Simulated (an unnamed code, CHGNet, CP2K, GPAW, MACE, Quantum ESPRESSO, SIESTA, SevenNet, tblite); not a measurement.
# Running H16C6Br2N2O (Pca2_1) (108 atoms) with SIESTA

How do the settings of SIESTA change the result for H16C6Br2N2O (Pca2_1) (108 atoms)? A plane-wave run serves as the yardstick.

Method: the method is named at each step, in SIESTA 5.4.2.

**1. Starting point**

The cell holds 108 atoms: 64 H, 24 C, 8 Br, 8 N and 4 O. Cell: a = 12.383 Å, b = 8.319 Å, c = 9.881 Å, α = 90.0°, β = 90.0°, γ = 90.0°. It derives from H16C6Br2N2O (Pca2_1), repeated 1×1×1. H16C6Br2N2O, space group Pca2_1, structure from the Crystallography Open Database, 1 x 1 x 1 conventional cells; every coordinate displaced by a Gaussian of 0.02 Å; bonds to H set to neutron lengths (C-H 1.089, N-H 1.015, O-H 0.983, B-H 1.19 Å) where the listed ones are shorter. Then every atom was moved at random, 0.03 Å r.m.s. a Cartesian component (hydrogen 0.6 of that).

The yardstick, on the same geometry:

| Property | Result |
| --- | --- |
| method | Kohn-Sham DFT, PBE, SSSP efficiency 1.3.0 pseudopotentials, plane waves (Quantum ESPRESSO 7.5); sssp-pbe-1.3.0-efficiency, cutoffs 60/480 Ry, Γ point |
| r.m.s. force component | 1.288 eV/Å |
| longest force | 6.804 eV/Å |
| pressure | 3.086 GPa |
| gap (highest filled to lowest empty level) | 4.744 eV |
| time | 2.1 min on 2 MPI ranks of Arm Neoverse V1, shared host |
| CPU time | 4.3 min |

**2. PBE, DZP, shift 0.01 Ry, mesh 500 Ry**

Method: Kohn-Sham DFT, PBE, PseudoDojo 0.4.1 norm-conserving pseudopotentials (converted to PSML), numerical atomic orbitals (DZP), diagonalisation.

The .psml files are PseudoDojo norm-conserving potentials that we converted to this format, checked against plane waves on the same files for H, C, O, Si, Ge and Ca alone.

File input.fdf:

```
SystemLabel cell
NumberOfAtoms 108
NumberOfSpecies 5
%block ChemicalSpeciesLabel
  1 1 H
  2 6 C
  3 35 Br
  4 7 N
  5 8 O
%endblock ChemicalSpeciesLabel
LatticeConstant 1.0 Ang
%block LatticeVectors
  12.38280 0.00000 0.00000
  0.00000 8.31850 0.00000
  0.00000 0.00000 9.88060
%endblock LatticeVectors
PAO.BasisSize DZP
PAO.EnergyShift 0.01 Ry
XC.Functional GGA
XC.Authors PBE
MeshCutoff 500 Ry
%block kgrid_Monkhorst_Pack
  1 0 0 0.0
  0 1 0 0.0
  0 0 1 0.0
%endblock kgrid_Monkhorst_Pack
SolutionMethod diagon
OccupationFunction FD
ElectronicTemperature 580 K
SCF.Mixer.Method Pulay
SCF.Mixer.Weight 0.15
SCF.Mixer.History 8
SCF.Mix Hamiltonian
MaxSCFIterations 300
SCF.DM.Tolerance 1e-04
SCF.H.Tolerance 1.0e-3 eV
WriteForces T
Write.HirshfeldPop T
Write.VoronoiPop T
Write.DM F
Write.H F
XML.Write F
AtomicCoordinatesFormat Fractional
%block AtomicCoordinatesAndAtomicSpecies
  0.22144 0.73899 0.18703 1
  0.78389 0.26462 0.68975 1
  0.72101 0.27013 0.18947 1
  0.28038 0.74043 0.69151 1
  0.09438 0.68148 0.11614 1
  0.90695 0.31090 0.61186 1
  0.59719 0.32264 0.11389 1
  0.39824 0.68031 0.61695 1
  0.14217 0.47754 0.26698 1
  0.85918 0.52314 0.77226 1
  0.64130 0.52078 0.27058 1
  0.35785 0.47601 0.77884 1
  0.16843 0.61902 0.40021 1
  0.83327 0.38376 0.90126 1
  0.66903 0.38865 0.40215 1
  0.32837 0.61781 0.90409 1
  0.95374 0.63572 0.28635 1
  0.04033 0.36311 0.79073 1
  0.45749 0.35939 0.28947 1
  0.54561 0.63747 0.79206 1
  0.97787 0.46986 0.36870 1
  0.02021 0.53667 0.86699 1
  0.47907 0.53366 0.36664 1
  0.51747 0.46590 0.86392 1
  0.03775 0.64230 0.56548 1
  0.96154 0.36132 0.06412 1
  0.53817 0.35862 0.56671 1
  0.46057 0.63953 0.06537 1
  0.90386 0.60243 0.53029 1
  0.10069 0.39497 0.03144 1
  0.39823 0.39763 0.53178 1
  0.59740 0.60214 0.03002 1
  0.93524 0.87376 0.38346 1
  0.06674 0.12385 0.88759 1
  0.43264 0.12539 0.38536 1
  0.56682 0.86870 0.88118 1
  0.87927 0.86672 0.54852 1
  0.12219 0.12861 0.04413 1
  0.37988 0.13332 0.54291 1
  0.62296 0.86842 0.04612 1
  0.01853 0.06751 0.52324 1
  0.98208 0.93207 0.01831 1
  0.52103 0.92634 0.51443 1
  0.48434 0.06371 0.01980 1
  0.04711 0.93392 0.63770 1
  0.95088 0.06458 0.13897 1
  0.54723 0.06922 0.64138 1
  0.45367 0.94194 0.13930 1
  0.17651 0.80650 0.49282 1
  0.82015 0.19870 0.99140 1
  0.67831 0.19816 0.48930 1
  0.32066 0.80255 0.98983 1
  0.20625 0.00586 0.53136 1
  0.79224 0.99969 0.03420 1
  0.70883 0.98943 0.53421 1
  0.29339 0.00490 0.03476 1
[... 48 atom lines left out ...]
  0.08906 0.88476 0.24403 5
  0.90446 0.11957 0.74550 5
  0.58944 0.13178 0.24378 5
  0.40498 0.87620 0.73810 5
%endblock AtomicCoordinatesAndAtomicSpecies
```

Command:

```bash
$ OMP_NUM_THREADS=1 mpirun -np 2 siesta < input.fdf > output.txt
```

What it wrote:

```text
Version         : 5.4.2
reinit: System Name:
reinit: System Label: cell
initatom: Reading input for the pseudopotentials and atomic orbitals ----------
Species number:   1 Atomic number:    1 Label: H
Species number:   2 Atomic number:    6 Label: C
Species number:   3 Atomic number:   35 Label: Br
Species number:   4 Atomic number:    7 Label: N
Species number:   5 Atomic number:    8 Label: O
Ground state valence configuration (from tables):   1s01  2p00  3d00  4f00
Ground state valence configuration (from tables):   2s02  2p02  3d00  4f00
Ground state valence configuration (from tables):   4s02  4p05  4d00  4f00
Ground state valence configuration (from tables):   2s02  2p03  3d00  4f00
Ground state valence configuration (from tables):   2s02  2p04  3d00  4f00
---- Processing specs for species: H
GGA--PBE XC_GGA_X_PBE--XC_GGA_C_PBE pb
---- Processing specs for species: C
GGA--PBE XC_GGA_X_PBE--XC_GGA_C_PBE pb
---- Processing specs for species: Br
GGA--PBE XC_GGA_X_PBE--XC_GGA_C_PBE pb
---- Processing specs for species: N
GGA--PBE XC_GGA_X_PBE--XC_GGA_C_PBE pb
---- Processing specs for species: O
GGA--PBE XC_GGA_X_PBE--XC_GGA_C_PBE pb
H pseudopotential only contains V_ls up to l=1 -- lmxkb reset.
C pseudopotential only contains V_ls up to l=1 -- lmxkb reset.
Br pseudopotential only contains V_ls up to l=2 -- lmxkb reset.
N pseudopotential only contains V_ls up to l=1 -- lmxkb reset.
O pseudopotential only contains V_ls up to l=2 -- lmxkb reset.
Using PAO.SplitTailNorm
%block ChemicalSpeciesLabel
    1    1 H                       # Species index, atomic number, species label
    2    6 C                       # Species index, atomic number, species label
    3   35 Br                      # Species index, atomic number, species label
    4    7 N                       # Species index, atomic number, species label
    5    8 O                       # Species index, atomic number, species label
%endblock ChemicalSpeciesLabel
[... lines left out ...]
Total number of electrons:   280.000000
[... lines left out ...]
outcell: Cell angles (23,13,12) (deg):     90.0000     90.0000     90.0000
outcell: Cell volume (Ang**3)        :   1017.7643
Gamma-point calculation with multiply-connected orbital pairs
Gamma-point calculation with multiply-connected orbital pairs
Folding of H and S implicitly performed
Folding of H and S implicitly performed
new_DM -- step:     1
Initializing Density Matrix...
Attempting to read DM from file... Failed...
DM filled with atomic data:
InitMesh: MESH = 180 x 120 x 144 = 3110400
InitMesh: Mesh cutoff (required, used) =   500.000   575.141 Ry
stepf: Fermi-Dirac step function
        iscf     Eharris(eV)        E_KS(eV)     FreeEng(eV)     dDmax    Ef(eV) dHmax(eV)
   scf:    1   -12477.253462   -12424.508028   -12424.508028  1.914262 -4.092992  3.480990
   scf:    2   -12430.557375   -12427.667310   -12427.667310  0.052690 -3.908810  2.430752
   scf:    3   -12432.984450   -12431.067084   -12431.067084  0.135342 -3.550723  0.709885
[...]
scf:   10   -12431.296667   -12431.296664   -12431.296664  0.000108 -3.454382  0.001132
   scf:   11   -12431.296665   -12431.296665   -12431.296665  0.000072 -3.454453  0.000380
SCF Convergence by DM+H criterion
max |DM_out - DM_in|         :     0.0000719638
max |H_out - H_in|      (eV) :     0.0003796801
SCF cycle converged after 11 iterations
Using DM_out to compute the final energy and forces
siesta: E_KS(eV) =           -12431.2967
siesta: E_KS - E_eggbox =    -12431.2967
siesta: Atomic forces (eV/Ang):
     1    0.434884   -0.105050   -0.151934
     2   -1.068954    0.509805   -0.465044
     3    2.146759   -0.241132   -0.272891
[...]
107   -0.086143   -2.680046    0.507655
   108    2.110667   -0.103835   -0.128377
----------------------------------------
   Tot    0.001070   -0.000135    0.000803
----------------------------------------
   Max    6.710484
   Res    1.466382    sqrt( Sum f_i^2 / 3N )
----------------------------------------
   Max    6.710484    constrained
Stress tensor Voigt[x,y,z,yz,xz,xy] (kbar):      -44.48      -50.97      -50.57       -0.23        1.94       -8.45
(Free)E + p*V (eV/cell)   -12400.3768
Target enthalpy (eV/cell)   -12431.2967
siesta: Program's energy decomposition (eV):
siesta: Ebs     =     -3745.775541
siesta: Eions   =     20564.868607
siesta: Ena     =      5541.233467
siesta: Ekin    =      7406.336295
siesta: Enl     =      -325.527431
siesta: DEna    =      -236.872164
siesta: DUscf   =        27.358576
siesta: Ex      =     -3939.919457
siesta: Ec      =      -339.037343
siesta: Exc     =     -4278.956800
siesta: Eharris =    -12431.296665
siesta: Etot    =    -12431.296665
siesta: FreeEng =    -12431.296665
siesta: Final energy (eV):
siesta:  Band Struct. =   -3745.775541
siesta:       Kinetic =    7406.336295
siesta:       Hartree =    5638.566339
siesta:         Exch. =   -3939.919457
siesta:         Corr. =    -339.037343
siesta:   Exch.-corr. =   -4278.956800
siesta:  Ion-electron =  -18040.731089
siesta:       Ion-ion =   -3156.511410
siesta:         Total =  -12431.296665
siesta:         Fermi =      -3.454453
siesta: Stress tensor (static) (eV/Ang**3):
siesta:    -0.027764   -0.005277    0.001213
siesta:    -0.005277   -0.031814   -0.000142
siesta:     0.001213   -0.000142   -0.031564
siesta: Cell volume =       1017.764263 Ang**3
siesta: Pressure (static):
siesta:                Solid            Molecule  Units
siesta:           0.00033088          0.00077737  Ry/Bohr**3
siesta:           0.03038022          0.07137488  eV/Ang**3
siesta:          48.67448343        114.35517132  kBar
    Orbital volume contribution        =          31.273968 eV
    (Free)E + p_basis*V_orbitals       =      -12400.022697 eV
    (Free)Eharris+ p_basis*V_orbitals  =      -12400.022697 eV
Hirshfeld Atomic Populations:
Atom #   charge [q] valence [e]  Species
     1     0.014425    0.985575  H
     2     0.008830    0.991170  H
     3     0.008480    0.991520  H
[...]
65     0.018537    3.981463  C
    66     0.017402    3.982598  C
    67     0.006920    3.993080  C
[...]
89    -0.222669    7.222669  Br
    90    -0.241715    7.241715  Br
    91    -0.241207    7.241207  Br
[...]
97     0.054613    4.945387  N
    98     0.052961    4.947039  N
    99     0.054311    4.945689  N
[...]
105    -0.076518    6.076518  O
   106    -0.083145    6.083145  O
   107    -0.068979    6.068979  O
[...]
--------------------
 Total     0.000004
Voronoi Atomic Populations:
Atom #   charge [q] valence [e]  Species
[...]
63    -0.020067    1.020067  H
    64    -0.042515    1.042515  H
[...]
87     0.066270    3.933730  C
    88     0.061206    3.938794  C
[...]
95    -0.319605    7.319605  Br
    96    -0.341563    7.341563  Br
[...]
103     0.055529    4.944471  N
   104     0.062184    4.937816  N
[...]
107    -0.091043    6.091043  O
   108    -0.114175    6.114175  O
--------------------
 Total     0.000004
```

Banners, paths, timers and routine set-up lines are dropped from the logs unmarked, and long logs keep their key lines alone; longer cuts are marked.

Against the reference:

```
r.m.s. force component                           : 1.466 eV/Å
r.m.s. difference of force components            : 365.4 meV/Å
longest difference of force vectors              : 998 meV/Å
force difference over r.m.s. force               : 28.36 %
slope of forces against the reference's          : 1.108
correlation of force components                  : 0.9731
gap (highest filled to lowest empty level) : 4.748 eV
gap difference                                   : 0.005 eV
pressure                                         : 4.867 GPa
pressure difference                              : 1.782 GPa
```

This run lies far from the reference in forces at the same functional.

Length of the force difference by element (eV/Å):

```
element  atoms   mean   most
     Br      8  0.043  0.072
      C     24   0.60   0.85
      H     64   0.68   1.00
      N      8   0.55   0.78
      O      4   0.34   0.38
```

Levels nearest the highest filled one (eV from it): -0.51, -0.43, -0.38, -0.32, -0.28, -0.23, -0.23, -0.19, -0.14, -0.10, -0.09, 0.00, 4.75, 5.23, 5.35, 5.43, 5.56, 5.57, 5.62, 5.69, 5.73, 5.82, 5.93, 6.05.

A closer look about Br96, whose charge lies farthest from its element's mean: 12 atoms, nearest first, numbered in the order of the input, with positions taken from that point.

```
atom      x      y      z  distance (Å)  bonds  Hirshfeld charge (e)     Fx     Fy  Fz (eV/Å)
Br96   0.00   0.00   0.00          0.00      0                 -0.40  -0.13  -0.02       0.06
 H18  -1.68   0.34   1.68          2.40      1                  0.07   2.46  -0.74      -2.34
 H53   0.38  -2.63  -0.89          2.80      1                  0.03   0.30   0.64       0.76
 H31   2.75   0.63  -0.88          2.96      1                  0.03  -0.44  -0.06       0.17
 H12   2.25   1.28   1.56          3.03      1                  0.03  -0.97  -2.74      -1.02
 H41  -1.95  -2.12  -0.97          3.03      1                  0.09  -0.23   1.22      -0.32
 H39   2.53  -1.57  -0.77          3.07      1                  0.03  -0.50  -0.50       0.73
 H25  -1.71   2.66  -0.55          3.21      1                  0.01   0.86  -0.66       0.75
 H13  -0.09   2.47  -2.18          3.30      1                  0.02   0.52  -0.37       0.51
  H6  -3.33  -0.09  -0.09          3.33      1                  0.01   1.88   0.43      -3.10
 N98  -2.20   0.79   2.39          3.34      4                  0.05  -0.68  -0.78       1.86
 H34  -1.35  -1.65   2.63          3.39      1                  0.01  -0.04  -0.65      -0.76
```

Forces lie 28 % from the reference's.

**3. PBE, SZ, shift 0.02 Ry, mesh 500 Ry**

Method: Kohn-Sham DFT, PBE, PseudoDojo 0.4.1 norm-conserving pseudopotentials (converted to PSML), numerical atomic orbitals (SZ), diagonalisation.

Edit input.fdf of step 2 so:

```diff
@@ -16,4 +16,4 @@
 %endblock LatticeVectors
-PAO.BasisSize DZP
-PAO.EnergyShift 0.01 Ry
+PAO.BasisSize SZ
+PAO.EnergyShift 0.02 Ry
 XC.Functional GGA
```

Command:

```bash
$ OMP_NUM_THREADS=1 siesta < input.fdf > output.txt
```

What it wrote:

```text
Version         : 5.4.2
reinit: System Name:
reinit: System Label: cell
initatom: Reading input for the pseudopotentials and atomic orbitals ----------
Species number:   1 Atomic number:    1 Label: H
Species number:   2 Atomic number:    6 Label: C
Species number:   3 Atomic number:   35 Label: Br
Species number:   4 Atomic number:    7 Label: N
[... lines left out ...]
SCF Convergence by DM+H criterion
[... lines left out ...]
SCF cycle converged after 12 iterations
[... lines left out ...]
   Max   10.899390
[... lines left out ...]
   Max   10.899390    constrained
Stress tensor Voigt[x,y,z,yz,xz,xy] (kbar):     -169.71     -187.96     -176.04       -3.61        4.54      -12.30
[... lines left out ...]
siesta: FreeEng =    -12313.569738
[... lines left out ...]
siesta:         Fermi =      -0.810664
[... lines left out ...]
siesta:         177.90528434        414.74464728  kBar
[... lines left out ...]
    89    -0.350295    7.350295  Br
    90    -0.396360    7.396360  Br
    91    -0.395562    7.395562  Br
[...]
97     0.077085    4.922915  N
    98     0.078689    4.921311  N
    99     0.077815    4.922185  N
[...]
105    -0.120281    6.120281  O
   106    -0.144794    6.144794  O
   107    -0.116504    6.116504  O
[...]
--------------------
 Total    -0.000009
Voronoi Atomic Populations:
Atom #   charge [q] valence [e]  Species
[...]
63    -0.018512    1.018512  H
    64    -0.043885    1.043885  H
[...]
87     0.110293    3.889707  C
    88     0.108805    3.891195  C
[...]
95    -0.491747    7.491747  Br
    96    -0.539463    7.539463  Br
[...]
103     0.075015    4.924985  N
   104     0.075249    4.924751  N
[...]
107    -0.136912    6.136912  O
   108    -0.153460    6.153460  O
--------------------
 Total    -0.000009
```

Against the reference:

| Quantity | Value |
| --- | --- |
| r.m.s. force component | 2.915 eV/Å |
| r.m.s. difference of force components | 2199 meV/Å |
| longest difference of force vectors | 6727 meV/Å |
| force difference over r.m.s. force | 170.7 % |
| slope of forces against the reference's | 1.603 |
| correlation of force components | 0.7084 |
| gap (highest filled to lowest empty level) | 2.684 eV |
| gap difference | -2.059 eV |
| pressure | 17.79 GPa |
| pressure difference | 14.7 GPa |

This is a coarse setting, run to see what it loses.

Against the first run (28 %), the force difference from the reference is 171 %.

**4. PBE, SZ, shift 0.01 Ry, mesh 500 Ry**

Method: Kohn-Sham DFT, PBE, PseudoDojo 0.4.1 norm-conserving pseudopotentials (converted to PSML), numerical atomic orbitals (SZ), diagonalisation.

Edit input.fdf of step 3 so:

```diff
@@ -17,3 +17,3 @@
 PAO.BasisSize SZ
-PAO.EnergyShift 0.02 Ry
+PAO.EnergyShift 0.01 Ry
 XC.Functional GGA
```

What it wrote:

```text
Version         : 5.4.2
reinit: System Name:
reinit: System Label: cell
initatom: Reading input for the pseudopotentials and atomic orbitals ----------
Species number:   1 Atomic number:    1 Label: H
Species number:   2 Atomic number:    6 Label: C
Species number:   3 Atomic number:   35 Label: Br
Species number:   4 Atomic number:    7 Label: N
[... lines left out ...]
SCF Convergence by DM+H criterion
[... lines left out ...]
SCF cycle converged after 12 iterations
[... lines left out ...]
   Max   10.898314
[... lines left out ...]
   Max   10.898314    constrained
Stress tensor Voigt[x,y,z,yz,xz,xy] (kbar):     -189.97     -207.39     -192.57       -3.65        4.65      -12.37
[... lines left out ...]
siesta: FreeEng =    -12318.303586
[... lines left out ...]
siesta:         Fermi =      -1.851324
[... lines left out ...]
siesta:         196.64574599        437.82962187  kBar
[... lines left out ...]
    89    -0.353499    7.353499  Br
    90    -0.396955    7.396955  Br
    91    -0.395772    7.395772  Br
[...]
97     0.052130    4.947870  N
    98     0.053090    4.946910  N
    99     0.052904    4.947096  N
[...]
105    -0.129687    6.129687  O
   106    -0.153277    6.153277  O
   107    -0.126161    6.126161  O
[...]
--------------------
 Total    -0.000005
Voronoi Atomic Populations:
Atom #   charge [q] valence [e]  Species
[...]
63    -0.002458    1.002458  H
    64    -0.026755    1.026755  H
[...]
87     0.086499    3.913501  C
    88     0.085462    3.914538  C
[...]
95    -0.494415    7.494415  Br
    96    -0.538716    7.538716  Br
[...]
103     0.028923    4.971077  N
   104     0.027961    4.972039  N
[...]
107    -0.144229    6.144229  O
   108    -0.160822    6.160822  O
--------------------
 Total    -0.000005
```

Compared with the plane-wave run:

```
r.m.s. force component                           : 2.973 eV/Å
r.m.s. difference of force components            : 2268 meV/Å
longest difference of force vectors              : 6715 meV/Å
force difference over r.m.s. force               : 176 %
slope of forces against the reference's          : 1.615
correlation of force components                  : 0.6995
gap (highest filled to lowest empty level) : 2.839 eV
gap difference                                   : -1.904 eV
pressure                                         : 19.66 GPa
pressure difference                              : 16.58 GPa
```

This is a coarse setting, run to see what it loses.

Against the first run (28 %), the force difference from the reference is 176 %, with 240 basis functions against 892: the smaller basis costs accuracy.

(Continued in part 2 of 2.)

[Also dropped from logs without a mark: logging warnings of Python, and SIESTA's first energy breakdown and zero terms.]

[Logs are printed without paths, hosts, clocks, repeated set-up lines and the standing remarks that a program may print on its own settings, such as how far it seeks lower states.]

[Hosts, paths, dates, database ids (printed as entryN), source tags and the programs' standing remarks are cut or masked in the printed files.]
